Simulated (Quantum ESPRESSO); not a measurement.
# 1T-PtTe2, 1 layer: a series in biaxial strain, part 3 of 8

Aim: how the results for 1T-PtTe2, 1 layer change with biaxial strain.

Quantum ESPRESSO 7.5; plane-wave DFT, PBE, GBRV ultrasoft pseudopotentials.

So far. Step 2 (Relaxing cell and ions of the reference):  The last row is no step: it is a fresh SCF in the final cell with a new plane-wave basis, -0 meV from the row before. Step 3 (Relaxation with pw.x, -4 %): The relaxation lowers the energy by 32 meV an atom.

### Step 5. Electrostatic potential, -4 %

plot_num = 11 writes the bare and Hartree potential, from which vacuum levels or, in a crystal, the mean potential are read.

Input file m0.pot.in:

```
&inputpp
  prefix = 'm0.scf'
  outdir = './out'
  filplot = 'm0.pot.dat'
  plot_num = 11
/
```

Run with:

```console
$ OMP_NUM_THREADS=1 mpirun -n 4 pp.x -in m0.pot.in > m0.pot.out
```

The program printed:

```text
[banner, memory and clock lines left out]
Program POST-PROC v.7.5 starts

          URL

     ./out/m0.scf.save/

     IMPORTANT: XC functional enforced from input :
     Exchange-correlation= PBE
                           (   1   4   3   4   0   0   0)
     Any further DFT definition will be discarded
     Please, verify this is what you really want

     negative rho (up, down):  1.713E-01 0.000E+00

     Calling punch_plot, plot_num =  11
     Writing data to file  m0.pot.dat
     Message from routine chdens:
     namelist plot not found or invalid, exiting
```

The job ended after 0.91 s (4 MPI ranks of Arm Neoverse V2, shared host; peak memory 0.09 GiB; 3.3 s of CPU time).

Read from the output:

* slope of the potential above: 3.47e-4 eV/Å
* upper vacuum line continued to the top atoms, over the valence top: 4.378 eV
* slope of the potential below: -2.45e-4 eV/Å
* lower vacuum line continued to the bottom atoms, over the valence top: 4.378 eV
* vacuum level at the upper face over the valence top of the mesh: 4.380 eV
* vacuum level at the lower face over the valence top of the mesh: 4.380 eV

Electrostatic potential energy of an electron; zero at the highest filled level of the SCF mesh. The potential energy, planar mean by z:

z (Å), potential energy, planar mean (eV) and a bar from the least value:
```
        0        4.4 #################
        1        4.4 #################
        2        4.4 #################
        3        4.4 #################
        4        4.4 #################
        5        4.2 #################
        6        2.5 ###############
        7       15.7 ##############################
        8       -2.8 #########
        9      -11.3 
       10       15.7 ##############################
       11        2.0 ###############
       12        4.0 #################
       13        4.3 #################
       14        4.4 #################
       15        4.4 #################
       16        4.4 #################
       17        4.4 #################
```

### Step 6. Band structure, -4 %

Bands along a path place the edges.

Input file m0.bands.in:

```
&control
  prefix = 'm0.bands'
  outdir = './out'
  pseudo_dir = './pseudo'
  calculation = 'bands'
/
&system
  ibrav = 0
  nat = 3
  ntyp = 2
  ecutwfc = 40
  ecutrho = 200
  occupations = 'smearing'
  smearing = 'fd'
  degauss = 0.002
  nbnd = 20
/
&electrons
  conv_thr = 1e-07
  mixing_beta = 0.4
  electron_maxstep = 120
  mixing_mode = 'plain'
/
ATOMIC_SPECIES
  Te  127.6000  te_pbe_v1.uspp.F.UPF
  Pt  195.0840  pt_pbe_v1.4.uspp.F.UPF
CELL_PARAMETERS angstrom
  3.87303004320000 0.00000000000000 0.00000000000000
  -1.93651502208000 3.35414240736000 0.00000000000000
  0.00000000000000 0.00000000000000 17.44832677600000
ATOMIC_POSITIONS crystal
  Te  0.666666666700 0.333333333300 0.414726383500
  Pt  0.000000000000 0.000000000000 0.500000000000
  Te  0.333333333300 0.666666666700 0.585273616500
K_POINTS crystal_b
4
  0.0000000000 0.0000000000 0.0000000000 12
  0.5000000000 0.0000000000 0.0000000000 12
  0.3333333333 0.3333333333 0.0000000000 12
  0.0000000000 0.0000000000 0.0000000000 1
```

Run with:

```console
$ cp -r out/m0.scf.save out/m0.bands.save
$ cp out/m0.scf.xml out/m0.bands.xml
$ OMP_NUM_THREADS=1 mpirun -n 4 pw.x -nk 4 -in m0.bands.in > m0.bands.out
```

The program printed:

```text
[banner, memory and clock lines left out]
Program PWSCF v.7.5 starts

          URL

     Atomic positions and unit cell read from directory:
     ./out/m0.bands.save/

     Message from routine setup:
     using ibrav=0 with symmetry is DISCOURAGED, use correct ibrav instead

     G-vector sticks info

     bravais-lattice index     =            0
     lattice parameter (alat)  =       7.3190  a.u.
     unit-cell volume          =    1529.6172 (a.u.)^3
     number of atoms/cell      =            3
     number of atomic types    =            2
     number of electrons       =        28.00
     number of Kohn-Sham states=           20
     kinetic-energy cutoff     =      40.0000  Ry
     charge density cutoff     =     200.0000  Ry
     Exchange-correlation=  SLA  PW   PBX  PBC
                           (   1   4   3   4   0   0   0)

     celldm(1)=   7.318966  celldm(2)=   0.000000  celldm(3)=   0.000000
     celldm(4)=   0.000000  celldm(5)=   0.000000  celldm(6)=   0.000000

     crystal axes: (cart. coord. in units of alat)
               a(1) = (   1.000000   0.000000   0.000000 )
               a(2) = (  -0.500000   0.866025   0.000000 )
               a(3) = (   0.000000   0.000000   4.505084 )

     reciprocal axes: (cart. coord. in units 2 pi/alat)
               b(1) = (  1.000000  0.577350 -0.000000 )
               b(2) = (  0.000000  1.154701  0.000000 )
               b(3) = (  0.000000 -0.000000  0.221971 )

     PseudoPot. # 1 for Te read from file:
     ./pseudo/te_pbe_v1.uspp.F.UPF
     Pseudo is Ultrasoft + core correction, Zval =  6.0
     Generated by new atomic code, or converted to UPF format
     Using radial grid of  891 points,  5 beta functions with:
                l(1) =   0
                l(2) =   0
                l(3) =   1
                l(4) =   1
                l(5) =   2
     Q(r) pseudized with  6 coefficients,  rinner =    1.800   1.800   1.800
                                                       1.800   1.800

     PseudoPot. # 2 for Pt read from file:
     ./pseudo/pt_pbe_v1.4.uspp.F.UPF
     Pseudo is Ultrasoft + core correction, Zval = 16.0
     Generated by new atomic code, or converted to UPF format
     Using radial grid of  985 points,  6 beta functions with:
                l(1) =   0
                l(2) =   0
                l(3) =   1
                l(4) =   1
                l(5) =   2
                l(6) =   2
     Q(r) pseudized with  8 coefficients,  rinner =    1.300   1.300   1.300
                                                       1.300   1.300

     atomic species   valence    mass     pseudopotential
     Te                6.00   127.60000     Te( 1.00)
     Pt               16.00   195.08400     Pt( 1.00)

     12 Sym. Ops., with inversion, found

   Cartesian axes

     site n.     atom                  positions (alat units)
         1        Te     tau(   1) = (   0.5000000   0.2886751   1.8683773  )
         2        Pt     tau(   2) = (   0.0000000   0.0000000   2.2525421  )
         3        Te     tau(   3) = (  -0.0000000   0.5773503   2.6367070  )

     number of k points=    37  Fermi-Dirac smearing, width (Ry)=  0.0020
                       cart. coord. in units 2pi/alat
        k(    1) = (   0.0000000   0.0000000   0.0000000), wk =   0.0540541
        k(    2) = (   0.0416667   0.0240563   0.0000000), wk =   0.0540541
        k(    3) = (   0.0833333   0.0481125   0.0000000), wk =   0.0540541
        k(    4) = (   0.1250000   0.0721688   0.0000000), wk =   0.0540541
        k(    5) = (   0.1666667   0.0962250   0.0000000), wk =   0.0540541
        k(    6) = (   0.2083333   0.1202813   0.0000000), wk =   0.0540541
        k(    7) = (   0.2500000   0.1443376   0.0000000), wk =   0.0540541
        k(    8) = (   0.2916667   0.1683938   0.0000000), wk =   0.0540541
        k(    9) = (   0.3333333   0.1924501   0.0000000), wk =   0.0540541
        k(   10) = (   0.3750000   0.2165064   0.0000000), wk =   0.0540541
        k(   11) = (   0.4166667   0.2405626   0.0000000), wk =   0.0540541
        k(   12) = (   0.4583333   0.2646189   0.0000000), wk =   0.0540541
        k(   13) = (   0.5000000   0.2886751   0.0000000), wk =   0.0540541
        k(   14) = (   0.4861111   0.3127314   0.0000000), wk =   0.0540541
        k(   15) = (   0.4722222   0.3367877   0.0000000), wk =   0.0540541
        k(   16) = (   0.4583333   0.3608439   0.0000000), wk =   0.0540541
        k(   17) = (   0.4444444   0.3849002   0.0000000), wk =   0.0540541
        k(   18) = (   0.4305556   0.4089564   0.0000000), wk =   0.0540541
        k(   19) = (   0.4166667   0.4330127   0.0000000), wk =   0.0540541
        k(   20) = (   0.4027778   0.4570690   0.0000000), wk =   0.0540541
        k(   21) = (   0.3888889   0.4811252   0.0000000), wk =   0.0540541
        k(   22) = (   0.3750000   0.5051815   0.0000000), wk =   0.0540541
        k(   23) = (   0.3611111   0.5292377   0.0000000), wk =   0.0540541
        k(   24) = (   0.3472222   0.5532940   0.0000000), wk =   0.0540541
        k(   25) = (   0.3333333   0.5773503   0.0000000), wk =   0.0540541
        k(   26) = (   0.3055556   0.5292377   0.0000000), wk =   0.0540541
        k(   27) = (   0.2777778   0.4811252   0.0000000), wk =   0.0540541
        k(   28) = (   0.2500000   0.4330127   0.0000000), wk =   0.0540541
        k(   29) = (   0.2222222   0.3849002   0.0000000), wk =   0.0540541
        k(   30) = (   0.1944444   0.3367877   0.0000000), wk =   0.0540541
        k(   31) = (   0.1666667   0.2886751   0.0000000), wk =   0.0540541
        k(   32) = (   0.1388889   0.2405626   0.0000000), wk =   0.0540541
        k(   33) = (   0.1111111   0.1924501   0.0000000), wk =   0.0540541
        k(   34) = (   0.0833333   0.1443376   0.0000000), wk =   0.0540541
        k(   35) = (   0.0555556   0.0962250   0.0000000), wk =   0.0540541
        k(   36) = (   0.0277778   0.0481125   0.0000000), wk =   0.0540541
        k(   37) = (   0.0000000   0.0000000   0.0000000), wk =   0.0540541

     Dense  grid:    73181 G-vectors     FFT dimensions: (  36,  36, 150)

     Smooth grid:    52279 G-vectors     FFT dimensions: (  30,  30, 135)

     The potential is recalculated from file :
     ./out/m0.bands.save/charge-density

     negative rho (up, down):  1.713E-01 0.000E+00
     Starting wfcs are   20 randomized atomic wfcs

     Band Structure Calculation
     Davidson diagonalization with overlap

     ethr =  3.57E-10,  avg # of iterations = 49.8

     End of band structure calculation

          k = 0.0000 0.0000 0.0000 (  6613 PWs)   bands (ev):

   -52.8501 -52.7903 -52.7903 -12.6733 -10.9318  -5.1175  -4.6727  -4.6727
    -3.0815  -3.0815  -1.8932  -0.7445   0.5789   0.5789   2.8189   2.8189
[...]
k = 0.2083 0.1203 0.0000 (  6537 PWs)   bands (ev):

   -52.8496 -52.7927 -52.7909 -12.1848 -10.8338  -4.8744  -4.6428  -4.5078
    -3.6731  -3.1728  -2.4341  -0.6043  -0.3710   0.1086   1.0727   2.3818
     4.6842   4.8314   5.1342   5.8509

          k = 0.2500 0.1443 0.0000 (  6541 PWs)   bands (ev):

   -52.8495 -52.7936 -52.7911 -11.9876 -10.8013  -4.9090  -4.4923  -4.4692
    -3.9670  -3.1518  -2.5454  -0.9029  -0.5242  -0.1259   1.0802   2.3414
     4.4134   4.9457   5.3243   6.0774

          k = 0.2917 0.1684 0.0000 (  6549 PWs)   bands (ev):

   -52.8493 -52.7945 -52.7913 -11.7709 -10.7704  -4.9838  -4.4669  -4.4447
    -4.1008  -3.0924  -2.6097  -1.2782  -0.7153  -0.3894   1.2562   2.3271
     4.0326   5.2130   5.5385   6.1651

          k = 0.3333 0.1925 0.0000 (  6529 PWs)   bands (ev):

   -52.8492 -52.7953 -52.7915 -11.5458 -10.7442  -5.1963  -4.5355  -4.4354
    -3.9764  -2.9931  -2.6271  -1.6851  -0.9033  -0.6650   1.4837   2.3284
     3.7228   5.4501   5.7585   5.9785

          k = 0.3750 0.2165 0.0000 (  6507 PWs)   bands (ev):

   -52.8490 -52.7960 -52.7916 -11.3278 -10.7259  -5.5067  -4.4841  -4.4377
    -3.8389  -2.8614  -2.5912  -2.0615  -1.1014  -0.9356   1.6878   2.3366
     3.5205   5.4709   5.8897   6.0545

          k = 0.4167 0.2406 0.0000 (  6514 PWs)   bands (ev):

   -52.8490 -52.7965 -52.7918 -11.1366 -10.7188  -5.7924  -4.4452  -4.3554
    -3.7805  -2.7154  -2.5029  -2.3488  -1.3140  -1.1806   1.8232   2.3459
     3.4398   5.3289   5.9259   6.3884

          k = 0.4583 0.2646 0.0000 (  6512 PWs)   bands (ev):

   -52.8489 -52.7969 -52.7919 -10.9968 -10.7243  -5.9877  -4.4522  -4.1856
    -3.8358  -2.5882  -2.5601  -2.3337  -1.5165  -1.3668   1.8853   2.3526
     3.4438   5.2154   5.9366   6.6259

          k = 0.5000 0.2887 0.0000 (  6516 PWs)   bands (ev):

   -52.8489 -52.7970 -52.7919 -10.9416 -10.7317  -6.0570  -4.4549  -4.0429
    -3.9439  -2.6155  -2.5340  -2.2550  -1.6173  -1.4405   1.9008   2.3550
     3.4581   5.1748   5.9340   6.6510

          k = 0.4861 0.3127 0.0000 (  6508 PWs)   bands (ev):

   -52.8489 -52.7970 -52.7919 -10.9378 -10.7310  -6.0499  -4.4683  -4.0414
    -3.9278  -2.6313  -2.5365  -2.2887  -1.6081  -1.4228   1.8980   2.2998
     3.4896   5.2398   5.9558   6.6630

          k = 0.4722 0.3368 0.0000 (  6530 PWs)   bands (ev):

   -52.8489 -52.7969 -52.7920 -10.9267 -10.7290  -6.0289  -4.5036  -4.0374
    -3.8848  -2.6881  -2.5432  -2.3660  -1.5818  -1.3804   1.8893   2.1516
     3.5796   5.4084   6.0302   6.6988

          k = 0.4583 0.3608 0.0000 (  6538 PWs)   bands (ev):

   -52.8489 -52.7969 -52.7922 -10.9086 -10.7257  -5.9940  -4.5509  -4.0328
    -3.8252  -2.8049  -2.5518  -2.4405  -1.5426  -1.3312   1.8734   1.9481
     3.7160   5.6131   6.1870   6.7569

          k = 0.4444 0.3849 0.0000 (  6538 PWs)   bands (ev):

   -52.8489 -52.7967 -52.7924 -10.8843 -10.7214  -5.9459  -4.6021  -4.0321
    -3.7579  -2.9745  -2.5594  -2.4930  -1.4963  -1.2866   1.7253   1.8488
     3.8800   5.7875   6.4552   6.8145

          k = 0.4306 0.4090 0.0000 (  6536 PWs)   bands (ev):

   -52.8488 -52.7966 -52.7927 -10.8549 -10.7161  -5.8851  -4.6519  -4.0445
    -3.6893  -3.1623  -2.5636  -2.5330  -1.4497  -1.2512   1.5104   1.8140
     4.0486   5.9268   6.7407   6.8063

          k = 0.4167 0.4330 0.0000 (  6516 PWs)   bands (ev):

   -52.8488 -52.7964 -52.7929 -10.8219 -10.7102  -5.8128  -4.6971  -4.0865
    -3.6238  -3.3308  -2.5692  -2.5630  -1.4097  -1.2260   1.3237   1.7672
     4.1975   6.0551   6.5968   7.1738

          k = 0.4028 0.4571 0.0000 (  6516 PWs)   bands (ev):

   -52.8488 -52.7962 -52.7933 -10.7871 -10.7038  -5.7305  -4.7358  -4.1782
    -3.5646  -3.4463  -2.6049  -2.5579  -1.3817  -1.2113   1.1803   1.7071
     4.3075   6.1862   6.4924   7.4091

          k = 0.3889 0.4811 0.0000 (  6506 PWs)   bands (ev):

   -52.8488 -52.7960 -52.7936 -10.7527 -10.6973  -5.6406  -4.7666  -4.3200
    -3.5140  -3.4982  -2.6409  -2.5503  -1.3672  -1.2071   1.0896   1.6331
     4.3705   6.3240   6.4452   7.6324

          k = 0.3750 0.5052 0.0000 (  6508 PWs)   bands (ev):

   -52.8488 -52.7958 -52.7940 -10.7214 -10.6910  -5.5475  -4.7891  -4.4855
    -3.5043  -3.4741  -2.6760  -2.5438  -1.3623  -1.2136   1.0551   1.5457
     4.3929   6.4520   6.4667   7.8502

          k = 0.3611 0.5292 0.0000 (  6504 PWs)   bands (ev):

   -52.8488 -52.7955 -52.7943 -10.6961 -10.6852  -5.4589  -4.8030  -4.6424
    -3.4866  -3.4467  -2.7076  -2.5417  -1.3570  -1.2313   1.0731   1.4468
     4.3907   6.5012   6.6041   7.7601

          k = 0.3472 0.5533 0.0000 (  6502 PWs)   bands (ev):

   -52.8487 -52.7952 -52.7947 -10.6801 -10.6800  -5.3905  -4.8087  -4.7599
    -3.4612  -3.4343  -2.7312  -2.5443  -1.3401  -1.2610   1.1353   1.3402
     4.3807   6.5803   6.7027   7.5182

          k = 0.3333 0.5774 0.0000 (  6516 PWs)   bands (ev):

   -52.8487 -52.7950 -52.7950 -10.6761 -10.6761  -5.3647  -4.8068  -4.8068
    -3.4400  -3.4400  -2.7406  -2.5471  -1.3032  -1.3032   1.2310   1.2310
     4.3754   6.6802   6.6802   7.4188

          k = 0.3056 0.5292 0.0000 (  6503 PWs)   bands (ev):

   -52.8488 -52.7955 -52.7944 -10.7164 -10.6725  -5.4194  -4.7860  -4.6946
    -3.5108  -3.4458  -2.6933  -2.5168  -1.4216  -1.1634   1.0274   1.4789
     4.4049   6.2813   6.9186   7.6600

          k = 0.2778 0.4811 0.0000 (  6521 PWs)   bands (ev):

   -52.8488 -52.7957 -52.7938 -10.8308 -10.6759  -5.4368  -4.7571  -4.4869
    -3.6325  -3.5304  -2.5641  -2.3964  -1.5598  -0.9589   0.8765   1.7335
     4.4986   5.8482   7.0740   7.3071

          k = 0.2500 0.4330 0.0000 (  6529 PWs)   bands (ev):

   -52.8489 -52.7957 -52.7932 -11.0159 -10.6875  -5.3358  -4.7431  -4.2959
    -3.7364  -3.6629  -2.4418  -2.1796  -1.6299  -0.7267   0.8030   1.9157
     4.6500   5.5465   6.5935   7.4679

          k = 0.2222 0.3849 0.0000 (  6541 PWs)   bands (ev):

   -52.8490 -52.7954 -52.7926 -11.2529 -10.7076  -5.1287  -4.7606  -4.1779
    -3.7947  -3.7696  -2.4413  -1.8765  -1.5131  -0.4999   0.8200   1.9641
     4.8431   5.4137   6.0959   7.1962

          k = 0.1944 0.3368 0.0000 (  6543 PWs)   bands (ev):

   -52.8491 -52.7949 -52.7921 -11.5166 -10.7357  -4.8682  -4.7998  -4.2074
    -3.8341  -3.7258  -2.5125  -1.4978  -1.2559  -0.3091   0.9405   1.8755
     5.0559   5.3925   5.6530   6.7857

          k = 0.1667 0.2887 0.0000 (  6545 PWs)   bands (ev):

   -52.8493 -52.7941 -52.7916 -11.7830 -10.7699  -4.8338  -4.6434  -4.3637
    -3.7440  -3.6297  -2.5494  -1.0590  -0.9714  -0.1841   1.1757   1.7152
     5.1874   5.3431   5.3517   6.4093

          k = 0.1389 0.2406 0.0000 (  6551 PWs)   bands (ev):

   -52.8495 -52.7933 -52.7912 -12.0331 -10.8077  -4.8431  -4.5534  -4.5390
    -3.5576  -3.5079  -2.5078  -0.7037  -0.5954  -0.1419   1.5146   1.5780
     4.8976   5.1979   5.5208   6.0826

          k = 0.1111 0.1925 0.0000 (  6531 PWs)   bands (ev):

   -52.8497 -52.7923 -52.7908 -12.2529 -10.8458  -4.8231  -4.7365  -4.5401
    -3.3801  -3.3534  -2.3791  -0.4393  -0.3223  -0.0255   1.5582   1.9096
     4.6127   5.0073   5.6658   5.8810

          k = 0.0833 0.1443 0.0000 (  6535 PWs)   bands (ev):

   -52.8498 -52.7915 -52.7906 -12.4324 -10.8803  -4.8950  -4.7804  -4.5824
    -3.2617  -3.2100  -2.1971  -0.4283  -0.1455   0.2952   1.7401   2.2899
     4.3706   4.8248   5.4804   6.0483

          k = 0.0556 0.0962 0.0000 (  6591 PWs)   bands (ev):

   -52.8500 -52.7909 -52.7904 -12.5649 -10.9079  -5.0162  -4.7296  -4.6286
    -3.1659  -3.1309  -2.0317  -0.5827   0.1781   0.4849   2.1346   2.5882
     4.1686   4.6747   5.2608   5.6127

          k = 0.0278 0.0481 0.0000 (  6591 PWs)   bands (ev):

   -52.8500 -52.7904 -52.7903 -12.6460 -10.9257  -5.0918  -4.6885  -4.6612
    -3.1033  -3.0928  -1.9275  -0.7008   0.4611   0.5602   2.5911   2.7644
     4.0174   4.5615   5.0952   5.2113

          k = 0.0000 0.0000 0.0000 (  6613 PWs)   bands (ev):

   -52.8501 -52.7903 -52.7903 -12.6733 -10.9318  -5.1175  -4.6727  -4.6727
    -3.0815  -3.0815  -1.8932  -0.7445   0.5789   0.5789   2.8189   2.8189
     3.9574   4.5035   5.0274   5.0323

     XML data file, pseudopotentials, collected wavefunctions

                                        0.00s GPU  (     426 calls)
```

The job ended after 16 s (4 MPI ranks; peak memory 0.34 GiB; 65 s of CPU time).

This step gave:

| Item | Value |
| --- | --- |
| valence top, on the run's zero | 0.5789 eV |
| conduction bottom, on the run's zero | 0.8030 eV |

Band numbers count within the set of bands kept for display. The electronic bands at the labelled points (eV, zero at the highest filled level of the SCF mesh; v1 is the highest filled band, c1 the lowest empty one):

| point | v4 | v3 | v2 | v1 | c1 | c2 | c3 | c4 |
| --- | --- | --- | --- | --- | --- | --- | --- | --- |
| Γ | -2.47 | -1.32 | 0.00 | 0.00 | 2.24 | 2.24 | 3.38 | 3.92 |
| halfway | -3.12 | -1.48 | -1.10 | -0.70 | 0.50 | 1.76 | 3.83 | 4.37 |
| M | -3.11 | -2.83 | -2.20 | -2.02 | 1.32 | 1.78 | 2.88 | 4.60 |
| halfway | -3.15 | -3.14 | -1.99 | -1.81 | 0.74 | 1.19 | 3.62 | 5.48 |
| K | -3.32 | -3.13 | -1.88 | -1.88 | 0.65 | 0.65 | 3.80 | 6.10 |
| halfway | -3.13 | -1.64 | -1.55 | -0.76 | 0.60 | 1.14 | 4.61 | 4.76 |
| Γ | -2.47 | -1.32 | 0.00 | 0.00 | 2.24 | 2.24 | 3.38 | 3.92 |

Along this path the valence top lies at Γ and the conduction bottom between K and Γ.

(Continued in part 4 of 8.)

[Logs are printed without paths, hosts, clocks, repeated set-up lines and the standing remarks that a program may print on its own settings, such as how far it seeks lower states.]

[Hosts, paths, dates, database ids (printed as entryN), source tags and the programs' standing remarks are cut or masked in the printed files.]

[Maps of the electrostatic potential energy from the unnamed code leave out the sawtooth potential of an applied field or a dipole correction, so their vacuum need not be flat; planar profiles and work functions include it.]
